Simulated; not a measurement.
# H-SiSi-Cl chair bilayer, AB: gap against applied field, fitted and tested on a withheld row

System: H-SiSi-Cl chair bilayer, AB, 2 Cl, 4 Si and 2 H in the cell. Cell as run: a = 3.877, b = 3.877, c = 28.759 Å, angles 90.0, 90.0, 120.0°, 8 atoms. From the study “H-SiSi-Cl chair bilayer (AB) in a perpendicular field”.

Method: plane-wave DFT, PBE-D3(BJ), built-in PAW; response to a field along the normal, atoms held. Semilocal functionals give gaps that are too small, and excitons are not included.

The smaller of the gaps on the path and on the k-mesh, counted as 0 under 0.03 eV.

Results; the value marked ? is withheld:

| applied field (V/Å) | gap (eV) |
| --- | --- |
| -0.3 | 0.213 |
| -0.1 | 0.490 |
| 0 | 0.673 |
| 0.1 | ? |
| 0.5 | 1.626 |

**Question.** Fit the rows given and predict the gap at applied field = 0.1 V/Å.

**Law.** A field shifts band edges to first order where they sit on different layers and to second order through mixing, so the gap is fitted as a parabola in the field. In symbols, E_g = c0 + c1 F + c2 F², with gap in eV.

**Fit.** Least squares on 4 rows gives c0 = 0.66345, c1 = 1.66702 and c2 = 0.51855.

| applied field (V/Å) | computed | fit | computed − fit |
| --- | --- | --- | --- |
| -0.3 | 0.213 | 0.2100 | 0.0030 |
| -0.1 | 0.490 | 0.5019 | -0.0119 |
| 0 | 0.673 | 0.6634 | 0.0096 |
| 0.5 | 1.626 | 1.6266 | -0.0006 |

The linear term is 1.67 eV per V/Å and the quadratic one 0.519 eV per (V/Å)².

**Prediction.** At applied field = 0.1 V/Å the law predicts 0.8353 eV. The computed value is 0.862 eV, 0.0267 above the prediction (3.2 % of it). The row lies between fitted rows, so this is an interpolation.

Measured cost of this study's runs, whether or not they are used above (PBE-D3(BJ), Si2HCl, 8 atoms, k-mesh 18×18×1, cutoff 420 eV), all on 2 threads of Arm Neoverse N1, shared host:

| run | runs | wall time |
| --- | --- | --- |
| SCF, bands and DOS | 2 | 2.4 to 2.6 min each |
| SCF and bands | 3 | 68 to 76 s each |

[Hosts, paths, dates, database ids (printed as entryN), source tags and the programs' standing remarks are cut or masked in the printed files.]

[Maps of the electrostatic potential energy from the program leave out the sawtooth potential of an applied field or a dipole correction, so their vacuum need not be flat; planar profiles and work functions include it.]
